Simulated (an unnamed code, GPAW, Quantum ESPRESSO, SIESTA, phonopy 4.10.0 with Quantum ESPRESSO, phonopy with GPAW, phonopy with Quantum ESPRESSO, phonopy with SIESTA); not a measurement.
## TaPb (Pm-3m): zone-centre modes from displaced atoms

Wanted: relaxed cell and Γ modes of TaPb (Pm-3m), from more than one program.

Program: Quantum ESPRESSO 7.5. Level of theory: DFT PBE, scalar-relativistic, plane waves, SSSP efficiency pseudopotentials (first level). Results are calculated unless marked as measured.

The structure was built from a prototype and need not be the compound's stable phase.

### 1. Starting point

Symmetry: Pm-3m, No. 221, cubic system. Conventional cell: a = 3.597 Å, b = 3.597 Å, c = 3.597 Å, α = 90.00°, β = 90.00°, γ = 90.00°. Nearest to Pb lie 8 Ta at 3.12 Å. Nearest to Ta lie 8 Pb at 3.12 Å. Farther neighbours are not listed.

### 2. A first look

A cheap run with smearing and empty bands tells whether the crystal has a gap, which sets the smearing width and the k meshes later on.

This step: DFT PBE, scalar-relativistic, plane waves, PAW; PAW set soft_1 (unnamed code).

input.yaml

```yaml
crystal:
  lattice:
    - [3.5972716, 0.0, 0.0]
    - [0.0, 3.5972716, 0.0]
    - [0.0, 0.0, 3.5972716]
  atoms:
    - { symbol: Pb, position: [0.0, 0.0, 0.0] }
    - { symbol: Ta, position: [0.5, 0.5, 0.5] }
kpoints:
  mp_grid: { grid: [6, 6, 6] }
hamiltonian:
  xc: pbe
  pseudopotentials: { kind: paw, paw: { folder: soft_1 } }
scf:
  occupations: { method: gaussian, width: 0.1 }
output:
  forces: true
  stress: true
  eigenvalues: true
```

Launch:

```console
dft run input.yaml --threads 4 --pin off --max-ram 9216MiB --backend cpu --events-out ev --progress --plain --runs-dir out
```

Numbers of over 12 decimals in the logs are rounded to 6 here.

The program printed:

```text
Engine: dft, x86_64-unknown-linux-gnu
Pseudopotentials: kind: paw
Pseudopotential: Pb, paw, valence charge 14, recommended cutoff 420 eV (normal), soft_1/Pb.paw
Pseudopotential: Ta, paw, valence charge 13, recommended cutoff 420 eV (normal), soft_1/Ta.paw
Functional definition: PBE
  parameter kappa = 0.804
  parameter beta = 0.066725
  exchange = pbe_x(kappa = kappa, mu = beta*pi^2/3)
  correlation = pbe_c(beta = beta)
Crystal: 2 atoms, lattice volume = 46.550 Å³
Basis set: ecut = 420 eV, 925 PW (Γ), exchange–correlation on 50×50×50 points (8 copies of the dense FFT grid, shifted against one another)
Bands: 18, of which v1, the nominal top of the filled ones, is band 14 counted from 1 (13 counted from 0)
Symmetry: 48 space group operations
Space group: Pm-3m (ITA 221), of the structure as read, at distance tolerance 3.6e-5 Å
k-points: 20 of 216
[...]
E_ewald      = -2656.984880
  E_smearing   = -0.006806  (= −TS)
  E_closure    = 0.000000  (closes the sum)
  Σ components = -21840.418633   (vs F -21840.418633, Δ=0.00e0)
--- Forces (eV/Å), atoms counted from 1 ---
  atom   1  Pb    -0.00000000     0.00000000     0.00000000
  atom   2  Ta     0.00000000    -0.00000000    -0.00000000
  max |Σ_I F_I| component: 5.98e-30 eV/Å
--- Stress (GPa, compression-positive) ---
       -9.341900       0.000000       0.000000
        0.000000      -9.341900       0.000000
        0.000000       0.000000      -9.341900
  P = ⅓ Tr σ = -9.3419 GPa (-93.419 kbar)
--- Band table (eV; the first three rows and the last of 20) ---
  k-point 0: bands = [... 10 lower, 13.3035, 13.3035, 16.4508, 16.4508, 16.4508, 16.8391, 16.8391, 16.8391]
  k-point 1: bands = [... 10 lower, 12.5871, 13.3495, 15.1952, 15.1952, 15.4303, 16.4307, 18.4869, 18.4869]
  k-point 2: bands = [... 10 lower, 10.1953, 13.4469, 14.2675, 14.2675, 16.2948, 16.3904, 20.6473, 20.6473]
  k-point 19: bands = [... 10 lower, 10.9731, 10.9731, 10.9731, 17.6315, 17.6315, 17.7819, 17.7819, 17.7819]
[key lines of the parts left out:]
SCF converged after 7 iterations
Free energy (F): -21840.418633 eV
Fermi energy:    14.889194 eV
```

Run time: 0.76 s. Hardware: 4 threads of Intel Xeon at 2.70GHz, shared host; peak memory 0.33 GiB.

Worked out from the results:

| Item | Value |
| --- | --- |
| pressure | -9.342 GPa |
| volume per atom | 23.28 Å³ |
| gap on the k-mesh | 0 eV |

No gap opens on this mesh, so smearing is kept; the start stands at -9.3 GPa.

### 3. Relaxing the cell, Quantum ESPRESSO PBE

A level has its own equilibrium cell, which is sought here; levels that aren't relaxed below take the first one's cell. Plane waves with SSSP efficiency potentials: the basis doesn't move with the atoms and converges with the cutoff.

This step: DFT PBE, scalar-relativistic, plane waves, SSSP efficiency pseudopotentials (Quantum ESPRESSO 7.5).

relax.py

```python
import os
import numpy as np
from ase.io import read, write
from ase.calculators.espresso import Espresso, EspressoProfile
from ase.constraints import FixSymmetry
from ase.optimize import BFGS
from ase.filters import FrechetCellFilter

def calculator(label):
    return Espresso(profile=EspressoProfile(command='mpirun -n 4 pw.x -nk 4', pseudo_dir=os.path.abspath('pseudo')), directory=label,
                    pseudopotentials={'Pb': 'Pb.upf', 'Ta': 'Ta.upf'}, kpts=(12, 12, 12),
                    input_data=dict(ecutwfc=61.0, ecutrho=488.0, occupations='smearing', smearing='fd', degauss=0.00735, conv_thr=1e-10,
                                    mixing_beta=0.7, electron_maxstep=200, tprnfor=True, tstress=True, disk_io='none'))

atoms = read('POSCAR')
atoms.set_constraint(FixSymmetry(atoms, symprec=1e-3))
atoms.calc = calculator('relax')
opt = BFGS(FrechetCellFilter(atoms), trajectory='relax.traj')
if not opt.run(fmax=0.002, steps=80):
    raise RuntimeError('relaxation not converged')
print('cell', atoms.cell.cellpar().round(4), 'volume per atom', round(atoms.get_volume() / len(atoms), 4))
```

POSCAR

```
Pb Ta
 1.0000000000000000
     3.5972716000000000    0.0000000000000000    0.0000000000000000
     0.0000000000000000    3.5972716000000000    0.0000000000000000
     0.0000000000000000    0.0000000000000000    3.5972716000000000
 Pb  Ta 
   1   1
Direct
  0.0000000000000000  0.0000000000000000  0.0000000000000000
  0.4999999999999999  0.4999999999999999  0.4999999999999999
```

Launch:

```console
python relax.py
```

The program printed:

```text
[clock times left out]
Step          Energy          fmax
BFGS:    0   -13773.250461        1.232564
BFGS:    1   -13773.306180        0.891570
BFGS:    2   -13773.359477        0.133153
BFGS:    3   -13773.360749        0.011250
BFGS:    4   -13773.360745        0.000118
cell [ 3.4942  3.4942  3.4942 90.     90.     90.    ] volume per atom 21.3315
```

The steps of the relaxation:

```
step  energy less that of the first step (eV)  volume (Å³)
   1                                   0.0000        46.55
   2                                  -0.0557        45.34
   3                                  -0.1090        42.31
   4                                  -0.1103        42.69
   5                                  -0.1103        42.66
```

```
conventional cell, symmetrised  before  after  change
                         a (Å)   3.597  3.494  -2.9 %
                         b (Å)   3.597  3.494  -2.9 %
                         c (Å)   3.597  3.494  -2.9 %
              volume (Å³/atom)   23.28  21.33  -8.4 %
```

Final coordinates:

```
Pb Ta
1.0
     3.49422    0.00000    0.00000
     0.00000    3.49422    0.00000
     0.00000    0.00000    3.49422
Pb Ta
1 1
Direct
  0.00000 0.00000 0.00000
  0.50000 0.50000 0.50000
```

Worked out from the results:

```yaml
volume_per_atom: 21.33 Å³
```

The cutoff is raised for this step, since the stress converges more slowly than the forces and a low one would shrink the cell.

### 4. Displaced cells, Quantum ESPRESSO PBE (own cell)

At the zone centre all cells move alike, so single atoms of the unit cell are moved, by 0.03 Å along the few directions that symmetry leaves unlike.

forces.py

```python
import os
import numpy as np
from ase.io import read, write
from ase.calculators.espresso import Espresso, EspressoProfile
from glob import glob

def calculator(label):
    return Espresso(profile=EspressoProfile(command='mpirun -n 4 pw.x -nk 4', pseudo_dir=os.path.abspath('pseudo')), directory=label,
                    pseudopotentials={'Pb': 'Pb.upf', 'Ta': 'Ta.upf'}, kpts=(12, 12, 12),
                    input_data=dict(ecutwfc=45.0, ecutrho=360.0, occupations='smearing', smearing='fd', degauss=0.00735, conv_thr=1e-10,
                                    mixing_beta=0.7, electron_maxstep=200, tprnfor=True, tstress=False, disk_io='none'))

forces = []
for name in sorted(glob('POSCAR-*')):
    atoms = read(name, format='vasp')
    atoms.calc = calculator(name.replace('POSCAR', 'disp'))
    forces.append(atoms.get_forces())
    print(name, 'energy', round(atoms.get_potential_energy(), 6), 'eV  largest force', round(float(abs(forces[-1]).max()), 5), 'eV/A', flush=True)
np.save('forces.npy', np.array(forces))
```

POSCAR

```
Pb Ta
 1.0000000000000000
     3.4942213999999989    0.0000000000000000    0.0000000000000000
     0.0000000000000000    3.4942213999999989    0.0000000000000000
     0.0000000000000000    0.0000000000000000    3.4942213999999989
 Pb  Ta 
   1   1
Direct
  0.0000000000000000  0.0000000000000000  0.0000000000000000
  0.5000000000000000  0.5000000000000000  0.5000000000000000
```

displace.py

```python
import phonopy
from phonopy.interface.calculator import read_crystal_structure, write_supercells_with_displacements

cell, info = read_crystal_structure('POSCAR', interface_mode='vasp')
ph = phonopy.Phonopy(cell, supercell_matrix=[1, 1, 1], primitive_matrix='P')
ph.generate_displacements(distance=0.03)
write_supercells_with_displacements('vasp', ph.supercell, ph.supercells_with_displacements)
ph.save('phonopy_disp.yaml')
print(len(ph.supercells_with_displacements), 'displaced supercells of', len(ph.supercell), 'atoms')
```

Launch:

```console
python displace.py
python forces.py
```

The program printed:

```text
POSCAR-001 energy -13773.332064 eV  largest force 0.19672 eV/A
POSCAR-002 energy -13773.332065 eV  largest force 0.19671 eV/A
```

The largest force component is 0.20 eV/Å. The forces are taken at 45 Ry, well under the cutoff of the relaxation, so they carry a larger basis error.

### 5. From forces to phonons, Quantum ESPRESSO PBE (own cell)

Forces over shifts give the constants, symmetry fills in the rest, and the drift of the forces is removed so that the acoustic modes vanish at Γ.

phonons.py

```python
import numpy as np
import phonopy

ph = phonopy.load('phonopy_disp.yaml', produce_fc=False, is_nac=False)
f = np.load('forces.npy')
ph.forces = f - f.mean(axis=1, keepdims=True)
ph.produce_force_constants()
ph.symmetrize_force_constants()
ph.run_qpoints([[0, 0, 0]])
print('THz', np.round(ph.qpoints.frequencies[0], 3))
ph.set_irreps([0, 0, 0], degeneracy_tolerance=0.05)
ph.show_irreps()
```

Launch:

```console
python phonons.py
```

The program printed:

```text
THz [-0.    -0.     0.     4.073  4.073  4.073]

-------------------------------
  Irreducible representations
-------------------------------
q-point: [0. 0. 0.]
Point group: m-3m
Point group at q-point: m-3m

Original rotation matrices:

     1         2         3         4         5         6
 --------  --------  --------  --------  --------  --------
  1  0  0  -1  0  0   0 -1  0   0  1  0  -1  0  0   1  0  0
  0  1  0   0 -1  0   1  0  0  -1  0  0   0 -1  0   0  1  0
  0  0  1   0  0 -1   0  0  1   0  0 -1   0  0  1   0  0 -1

     7         8         9        10        11        12
 --------  --------  --------  --------  --------  --------
  0  1  0   0 -1  0   1  0  0  -1  0  0   0 -1  0   0  1  0
 -1  0  0   1  0  0   0 -1  0   0  1  0  -1  0  0   1  0  0
  0  0  1   0  0 -1   0  0 -1   0  0  1   0  0 -1   0  0  1

    13        14        15        16        17        18
 --------  --------  --------  --------  --------  --------
 -1  0  0   1  0  0   0  1  0   0 -1  0   0  0  1   0  0 -1
  0  1  0   0 -1  0   1  0  0  -1  0  0   1  0  0  -1  0  0
  0  0 -1   0  0  1   0  0 -1   0  0  1   0  1  0   0 -1  0

    19        20        21        22        23        24
 --------  --------  --------  --------  --------  --------
  0  0  1   0  0 -1   0  0  1   0  0 -1   0  0  1   0  0 -1
  0 -1  0   0  1  0  -1  0  0   1  0  0   0  1  0   0 -1  0
  1  0  0  -1  0  0   0 -1  0   0  1  0  -1  0  0   1  0  0

    25        26        27        28        29        30
 --------  --------  --------  --------  --------  --------
  0  0 -1   0  0  1   0  0 -1   0  0  1   0  0 -1   0  0  1
  1  0  0  -1  0  0   0 -1  0   0  1  0  -1  0  0   1  0  0
  0 -1  0   0  1  0  -1  0  0   1  0  0   0  1  0   0 -1  0

    31        32        33        34        35        36
 --------  --------  --------  --------  --------  --------
  0  0 -1   0  0  1   0  1  0   0 -1  0   1  0  0  -1  0  0
[...]
37        38        39        40        41        42
 --------  --------  --------  --------  --------  --------
[...]
43        44        45        46        47        48
 --------  --------  --------  --------  --------  --------
[...]
Transformation matrix:

 1.000  0.000  0.000
 0.000  1.000  0.000
 0.000  0.000  1.000

Rotation matrices after transformation matrix:

     E         i        C4        S4       C4^2       sgh
 --------  --------  --------  --------  --------  --------
[...]
C4        S4       C4^2       sgh       C2        sgd
 --------  --------  --------  --------  --------  --------
[...]
C4^2       sgh       C2        sgd       C3        S6
 --------  --------  --------  --------  --------  --------
[...]
C2        sgd       C3        S6        C4        S4
 --------  --------  --------  --------  --------  --------
[...]
C3        S6        C2        sgd       C3        S6
 --------  --------  --------  --------  --------  --------
[...]
C4        S4        C3        S6        C4        S4
 --------  --------  --------  --------  --------  --------
[...]
0  1  0   0 -1  0   0  0  1   0  0 -1   0  0  1   0  0 -1
  1  0  0  -1  0  0   1  0  0  -1  0  0   0 -1  0   0  1  0

    C3        S6        C2        sgd       C3        S6
 --------  --------  --------  --------  --------  --------
  0 -1  0   0  1  0  -1  0  0   1  0  0   0 -1  0   0  1  0
  0  0  1   0  0 -1   0  0  1   0  0 -1   0  0 -1   0  0  1
 -1  0  0   1  0  0   0  1  0   0 -1  0   1  0  0  -1  0  0

    C2        sgd       C3        S6        C4        S4
 --------  --------  --------  --------  --------  --------
 -1  0  0   1  0  0   0  1  0   0 -1  0   1  0  0  -1  0  0
  0  0 -1   0  0  1   0  0 -1   0  0  1   0  0 -1   0  0  1
  0 -1  0   0  1  0  -1  0  0   1  0  0   0  1  0   0 -1  0

Character table:

  1 (  -0.000): T1u
    ( 3,   0.0) ( 3, 180.0) ( 1,   0.0) ( 1, 180.0) ( 1, 180.0) ( 1,   0.0)
    ( 1,   0.0) ( 1, 180.0) ( 1, 180.0) ( 1,   0.0) ( 1, 180.0) ( 1,   0.0)
    ( 1, 180.0) ( 1,   0.0) ( 1, 180.0) ( 1,   0.0) ( 0,   0.0) ( 0,   0.0)
    ( 1, 180.0) ( 1,   0.0) ( 0,   0.0) ( 0,   0.0) ( 1,   0.0) ( 1, 180.0)
    ( 0,   0.0) ( 0,   0.0) ( 1, 180.0) ( 1,   0.0) ( 0,   0.0) ( 0,   0.0)
    ( 1,   0.0) ( 1, 180.0) ( 0,   0.0) ( 0,   0.0) ( 1,   0.0) ( 1, 180.0)
    ( 0,   0.0) ( 0,   0.0) ( 1, 180.0) ( 1,   0.0) ( 0,   0.0) ( 0,   0.0)
    ( 1, 180.0) ( 1,   0.0) ( 0,   0.0) ( 0,   0.0) ( 1,   0.0) ( 1, 180.0)

  4 (   4.073): T1u
    ( 3,   0.0) ( 3, 180.0) ( 1,   0.0) ( 1, 180.0) ( 1, 180.0) ( 1,   0.0)
    ( 1,   0.0) ( 1, 180.0) ( 1, 180.0) ( 1,   0.0) ( 1, 180.0) ( 1,   0.0)
    ( 1, 180.0) ( 1,   0.0) ( 1, 180.0) ( 1,   0.0) ( 0,   0.0) ( 0,   0.0)
    ( 1, 180.0) ( 1,   0.0) ( 0,   0.0) ( 0,   0.0) ( 1,   0.0) ( 1, 180.0)
    ( 0,   0.0) ( 0,   0.0) ( 1, 180.0) ( 1,   0.0) ( 0,   0.0) ( 0,   0.0)
    ( 1,   0.0) ( 1, 180.0) ( 0,   0.0) ( 0,   0.0) ( 1,   0.0) ( 1, 180.0)
    ( 0,   0.0) ( 0,   0.0) ( 1, 180.0) ( 1,   0.0) ( 0,   0.0) ( 0,   0.0)
    ( 1, 180.0) ( 1,   0.0) ( 0,   0.0) ( 0,   0.0) ( 1,   0.0) ( 1, 180.0)
```

Numbers from this step:

| Quantity | Value |
| --- | --- |
| highest optical zone-centre mode (no LO-TO term) | 135.9 cm⁻¹ |
| lowest optical zone-centre mode | 135.9 cm⁻¹ |

No LO-TO term; unit eigenvectors of the mass-weighted matrix. The modes at Γ (shares of kinetic energy by element, %):

```
mode  frequency (cm⁻¹)  symmetry  Pb %  Ta %
   1               0.0       T1u    53    47
   2               0.0       T1u    53    47
   3               0.0       T1u    53    47
   4             135.9       T1u    47    53
   5             135.9       T1u    47    53
   6             135.9       T1u    47    53
```

Displacements in mode 4 (135.9 cm⁻¹), the largest set to 1:
```
Pb1  0.00 -0.09 -0.87
Ta2  0.00  0.11  1.00
```

The lowest optical mode at Γ lies at 136 cm⁻¹.

### 6. Relaxing the cell, GPAW PBE

A level has its own equilibrium cell, which is sought here; levels that aren't relaxed below take the first one's cell. Plane waves don't move with the atoms and converge with the cutoff; the PAW setups add fixed atomic parts.

This step: DFT PBE, scalar-relativistic, plane waves, GPAW PAW setups (GPAW 26.7.0).

relax.py

```python
import os
import numpy as np
from ase.io import read, write
from gpaw import GPAW, PW, FermiDirac
from ase.constraints import FixSymmetry
from ase.optimize import BFGS
from ase.filters import FrechetCellFilter

def calculator(label):
    return GPAW(mode=PW(650), xc='PBE', kpts={'size': (12, 12, 12), 'gamma': True}, occupations=FermiDirac(0.1),
                convergence={'forces': 1e-4, 'density': 1e-7}, maxiter=200, txt=label + '.txt')

atoms = read('POSCAR')
atoms.set_constraint(FixSymmetry(atoms, symprec=1e-3))
atoms.calc = calculator('relax')
opt = BFGS(FrechetCellFilter(atoms), trajectory='relax.traj')
if not opt.run(fmax=0.002, steps=80):
    raise RuntimeError('relaxation not converged')
print('cell', atoms.cell.cellpar().round(4), 'volume per atom', round(atoms.get_volume() / len(atoms), 4))
```

POSCAR is that of step 4.

Launch:

```console
mpirun -n 4 gpaw python relax.py
```

The program printed:

```text
[clock times left out]
Step          Energy          fmax
BFGS:    0      -12.224428        0.103750
BFGS:    1      -12.224810        0.068857
BFGS:    2      -12.225108        0.000623
cell [ 3.4865  3.4865  3.4865 90.     90.     90.    ] volume per atom 21.1909
cell [ 3.4865  3.4865  3.4865 90.     90.     90.    ] volume per atom 21.1909
cell [ 3.4865  3.4865  3.4865 90.     90.     90.    ] volume per atom 21.1909
cell [ 3.4865  3.4865  3.4865 90.     90.     90.    ] volume per atom 21.1909
```

The steps of the relaxation:

```
step  energy less that of the first step (eV)  volume (Å³)
   1                                   0.0000        42.66
   2                                  -0.0004        42.57
   3                                  -0.0007        42.38
```

```
conventional cell, symmetrised  before  after  change
                         a (Å)   3.494  3.487  -0.2 %
                         b (Å)   3.494  3.487  -0.2 %
                         c (Å)   3.494  3.487  -0.2 %
              volume (Å³/atom)   21.33  21.19  -0.7 %
```

The relaxed structure:

```cif
data_structure
_symmetry_space_group_name_H-M 'P 1'
_symmetry_Int_Tables_number 1
_cell_length_a 3.4865
_cell_length_b 3.4865
_cell_length_c 3.4865
_cell_angle_alpha 90.000
_cell_angle_beta 90.000
_cell_angle_gamma 90.000
_cell_volume 42.38
loop_
_atom_site_label
_atom_site_type_symbol
_atom_site_fract_x
_atom_site_fract_y
_atom_site_fract_z
_atom_site_occupancy
Pb1 Pb 0.00000 0.00000 0.00000 1
Ta2 Ta 0.50000 0.50000 0.50000 1
```

Numbers from this step:

| Property | Result |
| --- | --- |
| volume per atom | 21.19 Å³ |

Its volume is 0.7 % below that of the first level. The cutoff is raised for this step, since the stress converges more slowly than the forces and a low one would shrink the cell.

### 7. Displaced cells, GPAW PBE (own cell)

forces.py

```python
import os
import numpy as np
from ase.io import read, write
from gpaw import GPAW, PW, FermiDirac
from glob import glob
from ase.parallel import parprint, world

def calculator(label):
    return GPAW(mode=PW(600), xc='PBE', kpts={'size': (12, 12, 12), 'gamma': True}, occupations=FermiDirac(0.1),
                convergence={'forces': 1e-4, 'density': 1e-7}, maxiter=200, txt=label + '.txt')

forces = []
for name in sorted(glob('POSCAR-*')):
    atoms = read(name, format='vasp')
    atoms.calc = calculator(name.replace('POSCAR', 'disp'))
    forces.append(atoms.get_forces())
    parprint(name, 'energy', round(atoms.get_potential_energy(), 6), 'eV  largest force', round(float(abs(forces[-1]).max()), 5), 'eV/A', flush=True)
if world.rank == 0:
    np.save('forces.npy', np.array(forces))
```

POSCAR

```
Pb Ta
 1.0000000000000000
     3.4865305000000011    0.0000000000000000    0.0000000000000000
     0.0000000000000000    3.4865305000000011    0.0000000000000000
     0.0000000000000000    0.0000000000000000    3.4865305000000011
 Pb  Ta 
   1   1
Direct
  0.0000000000000000  0.0000000000000000  0.0000000000000000
  0.5000000000000000  0.5000000000000000  0.5000000000000000
```

displace.py is that of step 4.

Launch:

```console
python displace.py
mpirun -n 4 gpaw python forces.py
```

The program printed:

```text
POSCAR-001 energy -12.193304 eV  largest force 0.19932 eV/A
POSCAR-002 energy -12.193303 eV  largest force 0.19932 eV/A
```

Numbers from this step:

```
net force left over, by displaced cell : 6.00e-5, 0 eV/Å
```

The largest force component is 0.20 eV/Å.

[end of part 1 of 2]

[Host names and launcher messages were left out of these logs when they were recorded.]

[Logs are printed without paths, hosts, clocks, repeated set-up lines and the standing remarks that a program may print on its own settings, such as how far it seeks lower states.]

[Hosts, paths, dates, database ids (printed as entryN), source tags and the programs' standing remarks are cut or masked in the printed files.]
